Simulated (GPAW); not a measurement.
# Work function of RhCl3 monolayer at several levels, part 2 of 2

Aim: the work function of both faces of RhCl3 monolayer, and its spread over functionals and bases. Where a layer proves gapped, the work function hangs on where the smearing puts the Fermi level, and the band edges take its place.

GPAW 26.7.0; GPAW, PAW setups; layer in a repeated cell with vacuum, relaxation of atoms and in-plane cell (the session's first sound run).

So far, upper work function (eV): step 3 (plane waves, PBE) 5.80; step 4 (self-consistent run: xc = "LDA") 6.01; step 5 (self-consistent run: xc = "revPBE") 5.71; step 6 (OptPBE vdW: xc = "optPBE-vdW", GPAW, PAW setups, GPAW) 6.05; step 7 (self-consistent run: xc = "vdW-DF2", GPAW, PAW setups, GPAW) 6.25.

## (8) Self-consistent run: xc = "RPBE"

Level of this step: GPAW, PAW setups; slab in vacuum (GPAW).

The same geometry under RPBE, to see how far the functional moves the levels against the vacuum.

File run.py:

```python
import json
import numpy as np
from ase import Atoms
from gpaw import GPAW, PW

slab = Atoms(
    ['Cl', 'Cl', 'Cl', 'Rh', 'Rh', 'Cl', 'Cl', 'Cl'],
    positions=[
        [3.93010, 0.00000, 8.00000],
        [-1.96505, 3.40356, 8.00000],
        [1.07619, 1.86401, 8.00000],
        [0.00000, 3.51172, 9.31714],
        [3.04124, 1.75586, 9.31714],
        [2.15238, 0.00000, 10.63428],
        [-1.07619, 1.86401, 10.63428],
        [1.96505, 3.40356, 10.63428]],
    cell=[[6.08247, 0.0, 0.0], [-3.04124, 5.26757, 0.0], [0.0, 0.0, 18.6343]],
    pbc=[True, True, False])

slab.calc = GPAW(mode=PW(400), xc='RPBE', kpts={'size': (6, 6, 1), 'gamma': True},
                 occupations={'name': 'fermi-dirac', 'width': 0.05}, nbands='160%',
                 convergence={'density': 1e-05}, maxiter=200,
                 poissonsolver={'dipolelayer': 'xy'},
                 symmetry={'tolerance': 1e-3}, txt='slab.txt')
result = {}
energy = slab.get_potential_energy()
fermi = slab.calc.get_fermi_level()
v = slab.calc.get_electrostatic_potential().mean((0, 1)) - fermi
n = slab.calc.get_pseudo_density().mean((0, 1))
L = slab.cell[2, 2]
z = np.arange(len(v)) * L / len(v)
low, high = slab.positions[:, 2].min(), slab.positions[:, 2].max()
below, above = np.interp([low - 5.8, high + 5.8], z, v)
slopes = [np.interp(x, z, np.gradient(v, z)) for x in (low - 5.8, high + 5.8)]
eps = np.array([[slab.calc.get_eigenvalues(k, s) for k in range(len(slab.calc.get_ibz_k_points()))]
                for s in range(slab.calc.get_number_of_spins())]) - fermi
top, bottom = eps[eps < 0].max(), eps[eps > 0].min()
dipole = slab.get_dipole_moment()[2]
print(f'energy {energy:.4f} eV, Fermi level {fermi:.4f} eV, dipole {dipole:.5f} e A')
print(f'potential 5.8 A off the faces, from the Fermi level: lower {below:.4f} eV, upper {above:.4f} eV')
print(f'slope of the potential there: lower {slopes[0]:.5f}, upper {slopes[1]:.5f} eV/A')
print(f'nearest levels on the mesh: {top:.4f} and {bottom:.4f} eV')
print('magnetic moment', round(slab.get_magnetic_moment(), 3))
result.update(energy=energy, fermi=fermi, dipole=dipole, below=below, above=above, slopes=slopes, edges=[top, bottom],
              z=z.tolist(), v=v.tolist(), n=n.tolist(), positions=slab.positions.tolist(),
              forces=slab.get_forces(apply_constraint=False).tolist(), moments=slab.get_magnetic_moments().tolist())
json.dump(result, open('result.json', 'w'))
```

Command:

```console
$ OMP_NUM_THREADS=1 OPENBLAS_NUM_THREADS=1 python run.py
```

Log:

```text
energy -27.5985 eV, Fermi level -2.8744 eV, dipole -0.00052 e A
potential 5.8 A off the faces, from the Fermi level: lower 5.7157 eV, upper 5.7190 eV
slope of the potential there: lower -0.00001, upper 0.00001 eV/A
nearest levels on the mesh: -0.7988 and 0.8529 eV
magnetic moment 0.0
```

Run time: 2.4 min. Hardware: 1 thread of Intel Xeon Platinum 8259CL at 2.50GHz (Skylake/Cascade Lake), shared host; peak memory 0.37 GiB.

Numbers from this step:

| Item | Value |
| --- | --- |
| levels nearest the Fermi level on the mesh | -0.7988, 0.8529 eV from the Fermi level |
| upper work function | 5.719 eV |
| lower work function | 5.716 eV |
| upper ionisation energy | 6.518 eV |

Table of electrostatic potential energy of an electron (without an applied field's), less the Fermi level, planar mean by z:

| z (Å) | electrostatic potential energy of an electron (without an applied field's), less the Fermi level, planar mean (eV) |
| --- | --- |
| 0.0 | 5.72 |
| 0.5 | 5.72 |
| 1.0 | 5.72 |
| 1.5 | 5.72 |
| 2.0 | 5.72 |
| 2.5 | 5.72 |
| 3.0 | 5.72 |
| 3.5 | 5.72 |
| 4.0 | 5.72 |
| 4.5 | 5.72 |
| 5.0 | 5.71 |
| 5.5 | 5.70 |
| 6.0 | 5.66 |
| 6.5 | 5.44 |
| 7.0 | 4.26 |
| 7.5 | -1.90 |
| 8.0 | -14.3 |
| 8.5 | -4.77 |
| 9.0 | -5.65 |
| 9.5 | -6.98 |
| 10.0 | -3.64 |
| 10.5 | -13.0 |
| 11.0 | -5.51 |
| 11.5 | 3.44 |
| 12.0 | 5.30 |
| 12.5 | 5.64 |
| 13.0 | 5.70 |
| 13.5 | 5.72 |
| 14.0 | 5.72 |
| 14.5 | 5.72 |
| 15.0 | 5.72 |
| 15.5 | 5.72 |
| 16.0 | 5.72 |
| 16.5 | 5.72 |
| 17.0 | 5.72 |
| 17.5 | 5.72 |
| 18.0 | 5.72 |
| 18.5 | 5.72 |

The highest filled level lies 0.799 eV under the Fermi level, so the ionisation energy from the upper face is 5.719 + 0.799 = 6.518 eV, against 6.583 eV in the base run.

## (9) Real-space grid: mode = "fd"

A real-space grid is a second complete basis, so it checks the plane-wave result.

Edit run.py of step 8 so:

```diff
@@ -3,3 +3,3 @@
 from ase import Atoms
-from gpaw import GPAW, PW
+from gpaw import GPAW
 
@@ -19,3 +19,3 @@
 
-slab.calc = GPAW(mode=PW(400), xc='RPBE', kpts={'size': (6, 6, 1), 'gamma': True},
+slab.calc = GPAW(mode='fd', h=0.18, xc='PBE', kpts={'size': (6, 6, 1), 'gamma': True},
                  occupations={'name': 'fermi-dirac', 'width': 0.05}, nbands='160%',
```

Log:

```text
energy -30.2595 eV, Fermi level -5.7978 eV, dipole -0.00059 e A
potential 5.8 A off the faces, from the Fermi level: lower 5.7962 eV, upper 5.7994 eV
slope of the potential there: lower -0.00000, upper 0.00000 eV/A
nearest levels on the mesh: -0.7843 and 0.8377 eV
magnetic moment 0.0
```

Elapsed: 10 min, on 1 thread; peak memory 1.2 GiB.

Numbers from this step:

```yaml
dipole_along_the_normal: -5.88e-4 e·Å
levels_nearest_the_fermi_level_on_the_mesh: -0.7843, 0.8377 eV from the Fermi level
upper_work_function: 5.799 eV
lower_work_function: 5.796 eV
upper_ionisation_energy: 6.584 eV
```

The highest filled level lies 0.784 eV under the Fermi level, so the ionisation energy from the upper face is 5.799 + 0.784 = 6.584 eV, against 6.583 eV in the base run.

## (10) Atomic orbitals: mode = "lcao"

Atom-centred orbitals end a few angstrom from the surface, which tests how much the density's tail matters.

Edit run.py of step 9 so:

```diff
@@ -19,4 +19,4 @@
 
-slab.calc = GPAW(mode='fd', h=0.18, xc='PBE', kpts={'size': (6, 6, 1), 'gamma': True},
-                 occupations={'name': 'fermi-dirac', 'width': 0.05}, nbands='160%',
+slab.calc = GPAW(mode='lcao', basis='dzp', h=0.18, xc='PBE', kpts={'size': (6, 6, 1), 'gamma': True},
+                 occupations={'name': 'fermi-dirac', 'width': 0.05}, nbands='120%',
                  convergence={'density': 1e-05}, maxiter=200,
```

Log:

```text
energy -27.6902 eV, Fermi level -5.6701 eV, dipole -0.00059 e A
potential 5.8 A off the faces, from the Fermi level: lower 5.6685 eV, upper 5.6717 eV
slope of the potential there: lower 0.00000, upper 0.00000 eV/A
nearest levels on the mesh: -0.7830 and 0.8291 eV
magnetic moment 0.0
```

Wall time 86 s (1 thread); peak memory 0.43 GiB.

This step gave:

```yaml
levels_nearest_the_fermi_level_on_the_mesh: -0.7830, 0.8291 eV from the Fermi level
upper_work_function: 5.672 eV
lower_work_function: 5.668 eV
upper_ionisation_energy: 6.455 eV
```

Electrostatic potential energy of an electron (without an applied field's), less the Fermi level, planar mean against z:

z (Å), electrostatic potential energy of an electron (without an applied field's), less the Fermi level, planar mean (eV) and a bar from the least value:
```
      0.0        5.7 ##############################
      0.5        5.7 ##############################
      1.0        5.7 ##############################
      1.5        5.7 ##############################
      2.0        5.7 ##############################
      2.5        5.7 ##############################
      3.0        5.7 ##############################
      3.5        5.7 ##############################
      4.0        5.7 ##############################
      4.5        5.7 ##############################
      5.0        5.7 ##############################
      5.5        5.7 ##############################
      6.0        5.6 ##############################
      6.5        5.4 ##############################
      7.0        4.3 ############################
      7.5       -1.8 ###################
      8.0      -14.3 
      8.5       -4.7 ##############
      9.0       -5.6 #############
      9.5       -7.0 ###########
     10.0       -3.6 ################
     10.5      -13.0 ##
     11.0       -5.4 #############
     11.5        3.5 ###########################
     12.0        5.3 #############################
     12.5        5.6 ##############################
     13.0        5.7 ##############################
     13.5        5.7 ##############################
     14.0        5.7 ##############################
     14.5        5.7 ##############################
     15.0        5.7 ##############################
     15.5        5.7 ##############################
     16.0        5.7 ##############################
     16.5        5.7 ##############################
     17.0        5.7 ##############################
     17.5        5.7 ##############################
     18.0        5.7 ##############################
     18.5        5.7 ##############################
```

The highest filled level lies 0.783 eV under the Fermi level, so the ionisation energy from the upper face is 5.672 + 0.783 = 6.455 eV, against 6.583 eV in the base run.

## (11) All levels side by side

Times are for 1 thread of Intel Xeon Platinum 8259CL at 2.50GHz (Skylake/Cascade Lake), shared host. The runs compared:

| no. | run | upper ionisation energy (eV) | time | memory (GiB) |
| --- | --- | --- | --- | --- |
| 1 | pw | 6.583 | 2.4 min | 0.37 |
| 2 | LDA | 6.745 | 2.7 min | 0.36 |
| 3 | revPBE | 6.504 | 2.8 min | 0.37 |
| 4 | optPBE vdW | 6.848 | 3.7 min | 0.76 |
| 5 | vdW DF2 | 7.081 | 3.1 min | 0.77 |
| 6 | RPBE | 6.518 | 2.4 min | 0.37 |
| 7 | fd | 6.584 | 10 min | 1.2 |
| 8 | lcao | 6.455 | 86 s | 0.43 |

## (12) Side by side

Results and costs are gathered.

This step: comparison of work functions, dipole and cost (GPAW 26.7.0).

Ladder, by row:

| step | code | work function, upper (eV) | work function, lower (eV) | dipole (e Å) | wall time (s) | peak memory (GiB) | threads |
| --- | --- | --- | --- | --- | --- | --- | --- |
| pw | GPAW | 5.799 | 5.795 | -5.19e-4 | 144.2 | 0.37 | 1 |
| LDA | GPAW | 6.011 | 6.007 | -5.17e-4 | 159.6 | 0.36 | 1 |
| revPBE | GPAW | 5.708 | 5.705 | -5.19e-4 | 168.5 | 0.37 | 1 |
| optPBE-vdW | GPAW | 6.052 | 6.048 | -5.19e-4 | 223.1 | 0.76 | 1 |
| vdW-DF2 | GPAW | 6.253 | 6.25 | -5.19e-4 | 185.4 | 0.77 | 1 |
| RPBE | GPAW | 5.719 | 5.716 | -5.19e-4 | 145.5 | 0.37 | 1 |
| fd | GPAW | 5.799 | 5.796 | -5.88e-4 | 612 | 1.21 | 1 |
| lcao | GPAW | 5.672 | 5.668 | -5.88e-4 | 86.32 | 0.43 | 1 |

## (13) What came out

```yaml
work_function_both_faces_fermi_level_placed_in_the_gap_by_the_smearing: 5.80 eV
ionisation_energy_from_the_upper_face_highest_filled_level_on_the_mesh: 6.58 eV
electron_affinity_from_the_upper_face_lowest_empty_kohn_sham_level_on_the_mesh: 4.96 eV
dipole_along_the_normal: -5.2e-4 e Å
```

With plane waves and PBE the ionisation energy from the upper face is 6.58 eV and the Kohn-Sham electron affinity 4.96 eV. The levels nearest the Fermi level on the mesh lie 1.62 eV apart, so the slab is gapped there: the smearing puts the Fermi level inside the gap, and from either face the ionisation energy is the work function plus 0.78 eV. Both are Kohn-Sham levels on the mesh, and semilocal gaps are too small, so the affinity tends to come out too large and the ionisation energy too small. Work functions of a gapped slab move with the place of the Fermi level in the gap; over the runs without a planted fault the highest filled level on the mesh lies 6.45 (lcao) to 7.08 eV (vdW-DF2) under the upper vacuum level. The small printed dipole stands for a step of 2.9 meV from the lower to the upper face, and the probes find 3.2 meV; values this small are near the numerical noise of both. The layer's cell and atoms come from the relaxation; spin-orbit coupling and temperature are left out.

[Logs are printed without paths, hosts, clocks, repeated set-up lines and the standing remarks that a program may print on its own settings, such as how far it seeks lower states.]

[Hosts, paths, dates, database ids (printed as entryN), source tags and the programs' standing remarks are cut or masked in the printed files.]
